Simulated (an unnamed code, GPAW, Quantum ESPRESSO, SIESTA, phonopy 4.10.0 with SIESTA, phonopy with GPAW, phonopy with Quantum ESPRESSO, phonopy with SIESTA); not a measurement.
# RbH3Pb (Pm-3m): modes at Γ in several programs, part 2 of 2

Aim: the zone-centre modes of RbH3Pb (Pm-3m) from the forces on displaced atoms, in more than one program.

Quantum ESPRESSO 7.5; DFT LDA, plane waves, GBRV ultrasoft pseudopotentials (first level; the others are named where they enter).

So far, highest optical zone-centre mode (no LO-TO term) (cm⁻¹): step 5 (from forces to phonons, Quantum ESPRESSO LDA (own cell)) 383; step 8 (from forces to phonons, GPAW LDA (own cell)) 393.

The structure was built from a prototype and need not be the compound's stable phase.

## 10. Displaced cells, SIESTA LDA SZP

Strictly confined atomic orbitals (SZP) keep the basis small; forces then carry an error of the basis and a ripple from the real-space grid.

This step: DFT LDA, numerical atomic orbitals (SZP), PseudoDojo norm-conserving pseudopotentials converted to PSML (SIESTA 5.4.2).

forces.py

```python
import os
import numpy as np
from ase.io import read, write
from ase.units import Rydberg
from ase.calculators.siesta import Siesta
from ase.calculators.siesta.parameters import Species
from glob import glob

def calculator(label):
    return Siesta(label='siesta', directory=label, command='mpirun -n 2 siesta < PREFIX.fdf > PREFIX.out', xc='PW92', basis_set='SZP',
                  energy_shift=0.002 * Rydberg, mesh_cutoff=800 * Rydberg, spin='non-polarized', pseudo_path=os.path.abspath('pseudo'), symlink_pseudos=True,
                  species=[Species(symbol=e, basis_set='SZP', pseudopotential=e + '.psml') for e in ['Rb', 'Pb', 'H']],
                  fdf_arguments={'kgrid.MonkhorstPack': ['6 0 0 0.0', '0 6 0 0.0', '0 0 6 0.0'], 'SCF.DM.Tolerance': 1e-6, 'MaxSCFIterations': 200, 'SCF.MustConverge': True,
                                 'ElectronicTemperature': '0.01 eV', 'SCF.Mixer.Weight': 0.2, 'SCF.Mixer.History': 8, 'Diag.ParallelOverK': True,
                                 'Grid.CellSampling': ['0.5 0.5 0.0', '0.5 0.0 0.5', '0.0 0.5 0.5']})

forces = []
for name in sorted(glob('POSCAR-*')):
    atoms = read(name, format='vasp')
    atoms.calc = calculator(name.replace('POSCAR', 'disp'))
    forces.append(atoms.get_forces())
    print(name, 'energy', round(atoms.get_potential_energy(), 6), 'eV  largest force', round(float(abs(forces[-1]).max()), 5), 'eV/A', flush=True)
np.save('forces.npy', np.array(forces))
```

POSCAR

```
Rb Pb H 
 1.0000000000000000
     4.4489872999999971    0.0000000000000000    0.0000000000000000
     0.0000000000000000    4.4489872999999971    0.0000000000000000
     0.0000000000000000    0.0000000000000000    4.4489872999999971
 Rb  Pb  H  
   1   1   3
Direct
  0.0000000000000000  0.0000000000000000  0.0000000000000000
  0.5000000000000000  0.5000000000000000  0.5000000000000000
  0.5000000000000000  0.5000000000000000  0.0000000000000000
  0.5000000000000000  0.0000000000000000  0.5000000000000000
  0.0000000000000000  0.5000000000000000  0.5000000000000000
```

displace.py

```python
import phonopy
from phonopy.interface.calculator import read_crystal_structure, write_supercells_with_displacements

cell, info = read_crystal_structure('POSCAR', interface_mode='vasp')
ph = phonopy.Phonopy(cell, supercell_matrix=[1, 1, 1], primitive_matrix='P')
ph.generate_displacements(distance=0.03)
write_supercells_with_displacements('vasp', ph.supercell, ph.supercells_with_displacements)
ph.save('phonopy_disp.yaml')
print(len(ph.supercells_with_displacements), 'displaced supercells of', len(ph.supercell), 'atoms')
```

The run is started by

```sh
> python displace.py
> python forces.py
```

Numbers from this step:

- net force left over, by displaced cell: 3.00e-5, 3.00e-5, 1.00e-5 eV/Å

The largest force components lie between 0.042 and 0.067 eV/Å.

## 11. From forces to phonons, SIESTA LDA SZP

phonons.py

```python
import numpy as np
import phonopy

ph = phonopy.load('phonopy_disp.yaml', produce_fc=False, is_nac=False)
f = np.load('forces.npy')
ph.forces = f - f.mean(axis=1, keepdims=True)
ph.produce_force_constants()
ph.symmetrize_force_constants()
ph.run_qpoints([[0, 0, 0]])
print('THz', np.round(ph.qpoints.frequencies[0], 3))
ph.set_irreps([0, 0, 0], degeneracy_tolerance=0.05)
ph.show_irreps()
```

The run is started by

```sh
> python phonons.py
```

Numbers from this step:

| Item | Value |
| --- | --- |
| highest optical zone-centre mode (no LO-TO term) | 462.0 cm⁻¹ |
| lowest optical zone-centre mode | -938.0 cm⁻¹ |

No LO-TO term; unit eigenvectors of the mass-weighted matrix. Modes at Γ, with each element's share of the kinetic energy (negative means imaginary):

| mode | frequency (cm⁻¹) | symmetry | Rb % | Pb % | H % |
| --- | --- | --- | --- | --- | --- |
| 1 | -938.0 | T1u | 0 | 0 | 100 |
| 2 | -938.0 | T1u | 0 | 0 | 100 |
| 3 | -938.0 | T1u | 0 | 0 | 100 |
| 4 | 0.0 | T1u | 29 | 70 | 1 |
| 5 | 0.0 | T1u | 29 | 70 | 1 |
| 6 | 0.0 | T1u | 29 | 70 | 1 |
| 7 | 78.7 | T1u | 71 | 29 | 0 |
| 8 | 78.7 | T1u | 71 | 29 | 0 |
| 9 | 78.7 | T1u | 71 | 29 | 0 |
| 10 | 348.5 | T2u | 0 | 0 | 100 |
| 11 | 348.5 | T2u | 0 | 0 | 100 |
| 12 | 348.5 | T2u | 0 | 0 | 100 |
| 13 | 462.0 | T1u | 0 | 1 | 99 |
| 14 | 462.0 | T1u | 0 | 1 | 99 |
| 15 | 462.0 | T1u | 0 | 1 | 99 |

Displacements in mode 1 (-938.0 cm⁻¹), the largest set to 1:
```
Rb1  0.00  0.00  0.00
Pb2  0.00  0.00  0.00
H3   0.00 -0.05  1.00
H4   0.00  0.38 -0.12
H5   0.00 -0.05 -0.12
```

Displacements in mode 8 (78.7 cm⁻¹), the largest set to 1:
```
Rb1  0.00 -0.68  1.00
Pb2  0.00  0.28 -0.41
H3   0.00  0.08 -0.14
H4   0.00  0.09 -0.12
H5   0.00  0.08 -0.12
```

The highest optical mode goes from 383 cm⁻¹ in the first level to 462 cm⁻¹ in the same cell.

## 12. The two compared: Quantum ESPRESSO LDA GBRV ultrasoft 40 (own cell) and SIESTA LDA SZP

Worked out from the results:

```yaml
root_mean_square_difference: 327.9 cm⁻¹
largest_difference: 583.8 cm⁻¹
```

Optical modes, paired by symmetry label. Frequencies side by side, by row:

```csv
q (reciprocal lattice),mode,Quantum ESPRESSO LDA GBRV ultrasoft 40 (own cell) (cm⁻¹),SIESTA LDA SZP (cm⁻¹)
0 0 0,1,-1226,-938
0 0 0,2,-1226,-938
0 0 0,3,-1226,-938
0 0 0,4,-235.3,348.5
0 0 0,5,-235.3,348.5
0 0 0,6,-235.3,348.5
0 0 0,10,61.43,78.7
0 0 0,11,61.43,78.7
0 0 0,12,61.43,78.7
0 0 0,13,383.1,462
0 0 0,14,383.1,462
0 0 0,15,383.1,462
```

The largest difference on the solved modes is 583.8 cm⁻¹, 48 % of the first level's largest frequency in size, on a mode that goes from 235i to 348 cm⁻¹.

## 13. The ladder

Results are set side by side.

Optical modes at the zone centre, no LO-TO term. Levels:

```
                                            level  volume (Å³/atom)  highest (cm⁻¹)  median (cm⁻¹)  lowest optical (cm⁻¹)  imaginary modes
Quantum ESPRESSO LDA GBRV ultrasoft 40 (own cell)             17.61           383.1          -86.9                  -1226                6
                          GPAW LDA 650 (own cell)             17.58           393.1         -137.1                  -1313                6
                                   SIESTA LDA SZP             17.61             462          213.6                   -938                3
```

The highest mode spans 383.1 to 462.0 cm⁻¹ over the rows.

## 14. Results

```json
{
 "space group after relaxation": "Pm-3m",
 "highest and lowest optical mode, Quantum ESPRESSO LDA GBRV ultrasoft 40 (own cell)": "383 and -1226 cm⁻¹",
 "highest and lowest optical mode, GPAW LDA 650 (own cell)": "393 and -1313 cm⁻¹",
 "highest and lowest optical mode, SIESTA LDA SZP": "462 and -938 cm⁻¹",
 "highest optical zone-centre mode (no LO-TO term) (first level)": "383.1 cm⁻¹"
}
```

With Quantum ESPRESSO LDA the optical modes of RbH3Pb at the zone centre run from 1226i to 383 cm⁻¹, so the structure is a saddle point at this level. Without the LO-TO term the highest polar mode is the transverse one. In the first level's cell, SIESTA LDA SZP misses Quantum ESPRESSO LDA GBRV ultrasoft 40 by 27 % of its largest frequency in size (root mean square). Each in its own relaxed cell, GPAW LDA 650 misses Quantum ESPRESSO LDA GBRV ultrasoft 40 by 5.4 % of its largest frequency in size (root mean square). GPAW LDA 650 (own cell) and SIESTA LDA SZP stand 32 % apart by the same measure. Imaginary modes count as negative numbers here; near zero a small change of the force constants moves a frequency far, so these shares overstate differences in soft modes and another measure could rank the levels otherwise. Every level has imaginary modes at the zone centre, so this structure is a saddle point. No LO-TO term was added to the displaced-cell results, so polar modes near Γ lack their splitting. These are harmonic frequencies at zero temperature: anharmonic shifts and linewidths and thermal expansion are left out. Spin-orbit coupling is left out, which can matter for the heavy elements here. The unnamed code's run uses PAW files made for PBE under another functional. The structure is a hypothetical one, built on a prototype.

[Host names and launcher messages were left out of these logs when they were recorded.]

[Logs are printed without paths, hosts, clocks, repeated set-up lines and the standing remarks that a program may print on its own settings, such as how far it seeks lower states.]

[Hosts, paths, dates, database ids (printed as entryN), source tags and the programs' standing remarks are cut or masked in the printed files.]
